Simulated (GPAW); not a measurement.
Computed results, one entry a study.

```xyz
7
Lattice="2.940 0.000 0.000 -1.470 2.546 0.000 0.000 0.000 23.101" Properties=species:S:1:pos:R:3 subject="TaSi2N4 monolayer in an electric field" method="GPAW, PAW setups; slab in vacuum (and 2 further levels or steps)" program="GPAW 26.7.0" settings_of_one_run="mode pw, cutoff 500 eV, PBE, k mesh (12, 12), fermi-dirac smearing, smearing width 0.05 eV, nbands 200, dipole on, probe 5.8 Å, vac 8 Å, collinear spin, starting moments 0 0 0 1 0 0 0 μB" cost="10 runs, 2.2 h in all on 1 thread of Arm Neoverse V1, shared host (the runs of this entry)" notes="One magnetic start was tried; another order may lie lower. The layer’s cell and atoms come from the relaxation; spin-orbit coupling and temperature are left out." work_function_upper_and_lower_face="5.408 and 5.398 eV" dipole_along_the_normal="-4.7e-4 e Å" induced_dipole_per_field="0.331 e Å per V/Å" out_of_plane_polarisability_per_area_alpha_eps_0_a="8.01 Å"
N     0.000    0.000    8.000
Si    0.000    1.697    8.519
N     0.000    1.697   10.280
Ta    0.000    0.000   11.550
N     0.000    1.697   12.821
Si    0.000    1.697   14.582
N     0.000    0.000   15.101
```

[Logs are printed without paths, hosts, clocks, repeated set-up lines and the standing remarks that a program may print on its own settings, such as how far it seeks lower states.]

[Hosts, paths, dates, database ids (printed as entryN), source tags and the programs' standing remarks are cut or masked in the printed files.]
